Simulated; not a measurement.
## linear Al chain: how converged is the conductance?

Aim: which of lead length, box width, cutoff and smearing moves the conductance, and what does each cost?

Program: an electronic-structure code. Level of theory: DFT PBE, plane waves, PAW; relaxation of a chain's period, in the first sound run; inputs show where later runs differ. Results are calculated unless marked as measured.

This is a report of a sequence of runs, with most program output left out.

## (1) The starting structure

The cell holds 1 atom: 1 Al. Cell: a = 7.500 Å, b = 7.500 Å, c = 2.251 Å, α = 90.0°, β = 90.0°, γ = 90.0°. Vacuum lies along a and b. The structure's axis is c.

## (2) Relaxation of atoms and period

Band widths follow the bond lengths, so the chain is relaxed first. The atoms and the third cell vector are free; the box across stays fixed as vacuum. Moments are seeded so that a magnetic state can form if it lies lower. A Fermi-Dirac smearing is set since the result may be a metal. The pressure printed is a third of the stress's trace over the whole box, vacuum included; only the stress along the axis is relaxed.

Contents of input.yaml:

```yaml
crystal:
  lattice:
    - [7.5, 0.0, 0.0]
    - [0.0, 7.5, 0.0]
    - [0.0, 0.0, 2.2506]
  atoms:
    - { symbol: Al, position: [0.5, 0.5, 0.0], spin: 0.5 }
magnetization:
  spin_polarized: true
kpoints:
  mp_grid: { grid: [1, 1, 36] }
scf:
  occupations: { method: fermi_dirac, width: 0.05 }
hamiltonian:
  xc: pbe
relax:
  cell: { fix: [a, b, alpha, beta, gamma] }
  max_steps: 60
```

On the command line:

```console
$ dft run input.yaml --threads 4 --pin off --max-ram 8192MiB --backend cpu --events-out ev --progress --plain --runs-dir out
```

The job ended after 3.6 s (4 threads of Intel Xeon Platinum 8488C (Sapphire Rapids), shared host; peak memory 0.41 GiB).

The steps of the relaxation:

```
step  energy less that of the first step (eV)  largest force component (eV/Å)  pressure (GPa)  volume (Å³)
   1                                   0.0000                          0.0000            2.04       126.60
   2                                  -0.1280                          0.0000            0.78       132.13
   3                                  -0.1482                          0.0000            0.28       134.94
   4                                  -0.1494                          0.0000            0.14       135.85
  5*                                  -0.1505                          0.0000            0.15       135.85
```

Relaxation steps marked * repeat the geometry before them on a plane-wave basis chosen anew for their cell, so energy and pressure can jump there.

```
cell as run  before  after  change
      c (Å)   2.251  2.415  +7.3 %
```

Final coordinates:

```xyz
1
Lattice="7.5000 0.0000 0.0000 0.0000 7.5000 0.0000 0.0000 0.0000 2.4152" Properties=species:S:1:pos:R:3
Al    3.7500    3.7500    0.0000
```

Numbers from this step:

```yaml
energy_at_zero_smearing: -535.5618 eV
cell_length_along_the_wire: 2.415 Å
```

The cell's length comes to 2.415 Å with no moment.

## (3) Transmission, lattice sites 14, setting base run

This step: DFT PBE, plane waves, PAW; transmission of a junction in a chain.

System of this step: linear Al chain, one atom replaced by Co. The cell holds 14 atoms: 13 Al and 1 Co. Its edges and angles: a = 7.500 Å, b = 7.500 Å, c = 33.903 Å, α = 90.0°, β = 90.0°, γ = 90.0°. Vacuum lies along a and b. The structure's axis is c.

The base run has 14 atoms, a box of 7.5 Å, 420 eV and a smearing of 0.05 eV. The cell is read as a scatterer between two semi-infinite leads, named by two sites one period apart, and the states in its potential are matched to the leads' at each energy.

Contents of input.yaml:

```yaml
crystal:
  lattice:
    - [7.5, 0.0, 0.0]
    - [0.0, 7.5, 0.0]
    - [0.0, 0.0, 33.9026998943]
  atoms:
    - { symbol: Al, position: [0.5, 0.5, 0.0] }
    - { symbol: Al, position: [0.5, 0.5, 0.071238953] }
    - { symbol: Al, position: [0.5, 0.5, 0.142477906] }
    - { symbol: Al, position: [0.5, 0.5, 0.213716859] }
    - { symbol: Al, position: [0.5, 0.5, 0.284955813] }
    - { symbol: Al, position: [0.5, 0.5, 0.356194766] }
    - { symbol: Al, position: [0.5, 0.5, 0.427433719] }
    - { symbol: Co, position: [0.5, 0.5, 0.5], spin: 2.0 }
    - { symbol: Al, position: [0.5, 0.5, 0.572566281] }
    - { symbol: Al, position: [0.5, 0.5, 0.643805234] }
    - { symbol: Al, position: [0.5, 0.5, 0.715044187] }
    - { symbol: Al, position: [0.5, 0.5, 0.786283141] }
    - { symbol: Al, position: [0.5, 0.5, 0.857522094] }
    - { symbol: Al, position: [0.5, 0.5, 0.928761047] }
magnetization:
  spin_polarized: true
kpoints:
  mp_grid: { grid: [1, 1, 4] }
scf:
  occupations: { method: fermi_dirac, width: 0.05 }
hamiltonian:
  xc: pbe
output:
  transmission:
    e_range: [-2, 2]
    de: 0.035
    kmesh: [1, 1]
    reduced_basis: true
    leads: [[13, 0]]
  write_potential: true
  write_density: true
  volumetric_format: npy
```

Elapsed: 1.9 min, on 4 threads; peak memory 2.9 GiB.

This step gave:

```
energy at zero smearing                                       : -12085.8865 eV
total moment                                                  : 5.621 μB
absolute moment                                               : 9.343 μB
transmission at the energy nearest the Fermi level, spin up   : 0.01093
transmission at the energy nearest the Fermi level, spin down : 9.27e-4
channels at the energy nearest the Fermi level, spin up       : 2
channels at the energy nearest the Fermi level, spin down     : 2
step of the lead's Hamiltonian                                : 196 meV
conductance of the lead as this run defines it                : 1.991 G₀
conductance of the junction                                   : 0.006801 G₀
```

The transmission by energy, zero at the Fermi level:

```
energy (eV)  spin up  spin down
     -2.000    0.765      0.933
     -1.790    0.714      0.978
     -1.615        0      1.000
     -1.405        0      0.809
     -1.195        0          0
     -0.985  4.5e-10          0
     -0.810   6.3e-8          0
     -0.600   1.8e-5          0
     -0.425     1.51          0
     -0.390    0.204          0
     -0.320    0.550          0
     -0.215   0.0134          0
     -0.005   0.0109     9.3e-4
      0.205   0.0663     0.0443
      0.415    0.720       1.43
      0.590     1.53       1.51
      0.625     1.54       1.49
      0.800     1.21       1.66
      1.010    0.937       1.85
      1.080    0.950       1.99
      1.185     1.06       1.89
      1.395     1.56       1.44
      1.605     2.09       1.29
      1.815     2.44       1.42
```

The open channels of the lead by energy, zero at the Fermi level:

```
energy (eV)  spin up  spin down
      -2.00        1          1
      -1.90        1          1
      -1.79        1          1
      -1.69        1          1
      -1.58        0          1
      -1.48        0          1
      -1.37        0          1
      -1.23        0          0
      -1.12        0          0
      -1.02        0          0
      -0.92        2          0
      -0.81        2          0
      -0.70        2          0
      -0.60        2          0
      -0.49        2          0
      -0.39        2          0
      -0.28        2          0
      -0.18        2          0
      -0.07        2          2
      -0.01        2          2
       0.07        2          2
       0.17        3          2
       0.28        3          2
       0.38        3          2
       0.48        3          2
       0.59        3          2
       0.69        3          2
       0.80        3          2
       0.91        3          2
       1.01        3          3
       1.11        3          3
       1.22        3          3
       1.36        3          3
       1.47        3          3
       1.57        3          3
       1.68        3          3
       1.78        3          3
       1.89        3          3
       1.99        3          3
```

Site moment by atom:

```
atom  site moment (μB)
 Al1              0.14
 Al2              0.14
 Al3              0.00
 Al4             -0.14
 Al5              0.00
 Al6              0.16
 Al7              0.06
 Co8              1.85
 Al9              0.06
Al10              0.16
Al11              0.00
Al12             -0.14
Al13              0.00
Al14              0.14
```

By hand: the program gives 9.3676 × 10^11 S/m² over the cell's cross-section of 56.25 Å² = 5.625 × 10^-19 m², so one cell conducts 5.269 × 10^-7 S. Divided by G0 = 2e²/h = 7.748 × 10^-5 S this is 0.00680 G0, a resistance of 1898 kΩ.

The conductance is 0.00680 G₀, with 2 spin-up and 2 spin-down channels open in the lead. The lead's Hamiltonian steps by 196.0 meV, which the program calls too much for a lead. The largest term of the program's error estimate is 277 %.

## (4) Transmission, lattice sites 8, k-mesh 1×1×7

System of this step: linear Al chain, one atom replaced by Co. The cell holds 8 atoms: 7 Al and 1 Co. Cell: a = 7.500 Å, b = 7.500 Å, c = 19.412 Å, α = 90.0°, β = 90.0°, γ = 90.0°. Vacuum lies along a and b. The structure's axis is c.

From the base run, the number of lead atoms is changed: the potential has to level off between the scatterer and its image for the ends to act as leads. Against the base run, the mesh along the wire has 7 points against 4.

Contents of input.yaml:

```yaml
crystal:
  lattice:
    - [7.5, 0.0, 0.0]
    - [0.0, 7.5, 0.0]
    - [0.0, 0.0, 19.4115427968]
  atoms:
    - { symbol: Al, position: [0.5, 0.5, 0.0] }
    - { symbol: Al, position: [0.5, 0.5, 0.124420448] }
    - { symbol: Al, position: [0.5, 0.5, 0.248840896] }
    - { symbol: Al, position: [0.5, 0.5, 0.373261344] }
    - { symbol: Co, position: [0.5, 0.5, 0.5], spin: 2.0 }
    - { symbol: Al, position: [0.5, 0.5, 0.626738656] }
    - { symbol: Al, position: [0.5, 0.5, 0.751159104] }
    - { symbol: Al, position: [0.5, 0.5, 0.875579552] }
magnetization:
  spin_polarized: true
kpoints:
  mp_grid: { grid: [1, 1, 7] }
scf:
  occupations: { method: fermi_dirac, width: 0.05 }
hamiltonian:
  xc: pbe
output:
  transmission:
    e_range: [-2, 2]
    de: 0.035
    kmesh: [1, 1]
    reduced_basis: true
    leads: [[7, 0]]
  write_potential: true
  write_density: true
  volumetric_format: npy
```

Wall time 52 s (4 threads); peak memory 1.7 GiB; 3.2 min of CPU time.

The run finished; it serves as a test, and its numbers are not taken as the result.

## (5) Transmission between the leads, lattice sites 10, k-mesh 1×1×5

System of this step: linear Al chain, one atom replaced by Co. The cell holds 10 atoms: 9 Al and 1 Co. Its edges and angles: a = 7.500 Å, b = 7.500 Å, c = 24.242 Å, α = 90.0°, β = 90.0°, γ = 90.0°. Vacuum lies along a and b. The structure's axis is c.

From the base run, the number of lead atoms is changed: the potential has to level off between the scatterer and its image for the ends to act as leads. Against the base run, the mesh along the wire has 5 points against 4.

Contents of input.yaml:

```yaml
crystal:
  lattice:
    - [7.5, 0.0, 0.0]
    - [0.0, 7.5, 0.0]
    - [0.0, 0.0, 24.241928496]
  atoms:
    - { symbol: Al, position: [0.5, 0.5, 0.0] }
    - { symbol: Al, position: [0.5, 0.5, 0.099628742] }
    - { symbol: Al, position: [0.5, 0.5, 0.199257485] }
    - { symbol: Al, position: [0.5, 0.5, 0.298886227] }
    - { symbol: Al, position: [0.5, 0.5, 0.39851497] }
    - { symbol: Co, position: [0.5, 0.5, 0.5], spin: 2.0 }
    - { symbol: Al, position: [0.5, 0.5, 0.60148503] }
    - { symbol: Al, position: [0.5, 0.5, 0.701113773] }
    - { symbol: Al, position: [0.5, 0.5, 0.800742515] }
    - { symbol: Al, position: [0.5, 0.5, 0.900371258] }
magnetization:
  spin_polarized: true
kpoints:
  mp_grid: { grid: [1, 1, 5] }
scf:
  occupations: { method: fermi_dirac, width: 0.05 }
hamiltonian:
  xc: pbe
output:
  transmission:
    e_range: [-2, 2]
    de: 0.035
    kmesh: [1, 1]
    reduced_basis: true
    leads: [[9, 0]]
  write_potential: true
  write_density: true
  volumetric_format: npy
```

Wall time 70 s (4 threads); peak memory 1.9 GiB; 4.3 min of CPU time.

The two runs compared:

```
                                                     quantity  unsound run  this run  difference
                                            total moment (μB)       3.9316    2.0508        1.88
                                         absolute moment (μB)       6.1457    7.4629       -1.32
  transmission at the energy nearest the Fermi level, spin up            0  0.030913     -0.0309
transmission at the energy nearest the Fermi level, spin down    0.0037567  0.010043    -0.00629
      channels at the energy nearest the Fermi level, spin up            0         2          -2
                         step of the lead's Hamiltonian (meV)        433.9     210.8         223
          conductance of the lead as this run defines it (G₀)       1.0004    1.9727      -0.972
                             conductance of the junction (G₀)    0.0021602  0.022945     -0.0208
```

The two runs differ clearly in the conductance of the junction: 0.00216 G₀ against 0.0229 G₀.

Table of transmission by energy, zero at the Fermi level:

```
energy (eV)  spin up  spin down
      -2.00    0.630      0.765
      -1.90    0.850      0.710
      -1.79    0.969      0.596
      -1.69    0.999      0.103
      -1.58    0.943          0
      -1.48    0.790          0
      -1.37    0.494          0
      -1.23        0          0
      -1.12        0          0
      -1.02        0     4.4e-7
      -0.92        0     2.1e-4
      -0.81        0     2.9e-5
      -0.70        0     3.3e-5
      -0.60        0     5.6e-5
      -0.49        0     1.1e-4
      -0.39        0     2.6e-4
      -0.28        0     6.3e-4
      -0.18        0    0.00169
      -0.07  0.00424    0.00481
      -0.01   0.0309     0.0100
       0.07   0.0573     0.0216
       0.17    0.115     0.0766
       0.28    0.223      0.254
       0.38    0.415      0.721
       0.48    0.692       1.38
       0.59    0.966       1.77
       0.69     1.13       1.87
       0.80     1.16       1.84
       0.91     1.11       1.75
       1.01     1.03       1.63
       1.11     1.63       1.51
       1.22     1.78       1.40
       1.36     1.87       1.32
       1.47     1.93       1.29
       1.57     2.02       1.30
       1.68     2.13       1.33
       1.78     2.25       1.38
       1.89     2.38       1.45
       1.99     2.50       1.53
```

The conductance is 0.0229 G₀, with 2 spin-up and 2 spin-down channels open in the lead. The conductance lies +237.4 % from that of the first transmission run. The lead's Hamiltonian steps by 210.8 meV, which the program calls too much for a lead. The largest term of the program's error estimate is 473 %.

## (6) Transmission, lattice sites 22, k-mesh 1×1×3

System of this step: linear Al chain, one atom replaced by Co. The cell holds 22 atoms: 21 Al and 1 Co. Cell: a = 7.500 Å, b = 7.500 Å, c = 53.224 Å, α = 90.0°, β = 90.0°, γ = 90.0°. Vacuum lies along a and b. The structure's axis is c.

From the base run, the number of lead atoms is changed: the potential has to level off between the scatterer and its image for the ends to act as leads. Against the base run, the mesh along the wire has 3 points against 4.

Contents of input.yaml:

```yaml
crystal:
  lattice:
    - [7.5, 0.0, 0.0]
    - [0.0, 7.5, 0.0]
    - [0.0, 0.0, 53.2242426911]
  atoms:
    - { symbol: Al, position: [0.5, 0.5, 0.0] }
    - { symbol: Al, position: [0.5, 0.5, 0.045377684] }
    - { symbol: Al, position: [0.5, 0.5, 0.090755367] }
    - { symbol: Al, position: [0.5, 0.5, 0.136133051] }
    - { symbol: Al, position: [0.5, 0.5, 0.181510735] }
    - { symbol: Al, position: [0.5, 0.5, 0.226888418] }
    - { symbol: Al, position: [0.5, 0.5, 0.272266102] }
    - { symbol: Al, position: [0.5, 0.5, 0.317643786] }
    - { symbol: Al, position: [0.5, 0.5, 0.36302147] }
    - { symbol: Al, position: [0.5, 0.5, 0.408399153] }
    - { symbol: Al, position: [0.5, 0.5, 0.453776837] }
    - { symbol: Co, position: [0.5, 0.5, 0.5], spin: 2.0 }
    - { symbol: Al, position: [0.5, 0.5, 0.546223163] }
    - { symbol: Al, position: [0.5, 0.5, 0.591600847] }
    - { symbol: Al, position: [0.5, 0.5, 0.63697853] }
    - { symbol: Al, position: [0.5, 0.5, 0.682356214] }
    - { symbol: Al, position: [0.5, 0.5, 0.727733898] }
    - { symbol: Al, position: [0.5, 0.5, 0.773111582] }
    - { symbol: Al, position: [0.5, 0.5, 0.818489265] }
    - { symbol: Al, position: [0.5, 0.5, 0.863866949] }
    - { symbol: Al, position: [0.5, 0.5, 0.909244633] }
    - { symbol: Al, position: [0.5, 0.5, 0.954622316] }
magnetization:
  spin_polarized: true
kpoints:
  mp_grid: { grid: [1, 1, 3] }
scf:
  occupations: { method: fermi_dirac, width: 0.05 }
hamiltonian:
  xc: pbe
output:
  transmission:
    e_range: [-2, 2]
    de: 0.035
    kmesh: [1, 1]
    reduced_basis: true
    leads: [[21, 0]]
  write_potential: true
  write_density: true
  volumetric_format: npy
```

The job ended after 4.9 min (4 threads; peak memory 4.9 GiB).

Table of transmission by energy, zero at the Fermi level:

```
energy (eV)  spin up  spin down
      -2.00    0.488      0.931
      -1.90    0.911      0.972
      -1.86    0.995      0.982
      -1.79    0.841      0.995
      -1.69    0.133      0.999
      -1.58        0      0.985
      -1.48        0      0.931
      -1.37        0      0.698
      -1.23        0          0
      -1.12        0          0
      -1.02        0          0
      -0.92        0          0
      -0.81  1.7e-13          0
      -0.70  1.7e-11          0
      -0.60   4.3e-9          0
      -0.49   1.4e-5          0
      -0.39    0.453          0
      -0.35     1.72          0
      -0.28   0.0813          0
      -0.18   3.8e-4          0
      -0.07   1.9e-4     6.0e-6
      -0.01   2.8e-4     2.8e-5
       0.07   6.7e-4     1.4e-4
       0.17  0.00597    0.00353
       0.28    0.175      0.466
       0.38     1.27       1.52
       0.48    0.758       1.04
       0.59    0.844       1.27
       0.69     1.48       1.44
       0.80     1.77       1.65
       0.91     1.35       1.94
       1.01    0.942       2.55
       1.11     1.15       2.01
       1.22     1.38       1.36
       1.36     1.55      0.900
       1.47     1.74      0.945
       1.57     1.97       1.20
       1.68     2.14       1.54
       1.78     2.25       1.77
       1.89     2.35       1.82
       1.99     2.47       1.77
```

The conductance is 2.7e-4 G₀, with 2 spin-up and 2 spin-down channels open in the lead; the transmission at the nearest energy alone would give 1.5e-4 G₀, so T(E) varies within the thermal window. The conductance lies -96.1 % from that of the first transmission run. The lead's Hamiltonian steps by 183.8 meV, which the program calls too much for a lead. The largest term of the program's error estimate is 676 %.

(Part 1 of 2 ends here.)

[Logs are printed without paths, hosts, clocks, repeated set-up lines and the standing remarks that a program may print on its own settings, such as how far it seeks lower states.]

[Hosts, paths, dates, database ids (printed as entryN), source tags and the programs' standing remarks are cut or masked in the printed files.]
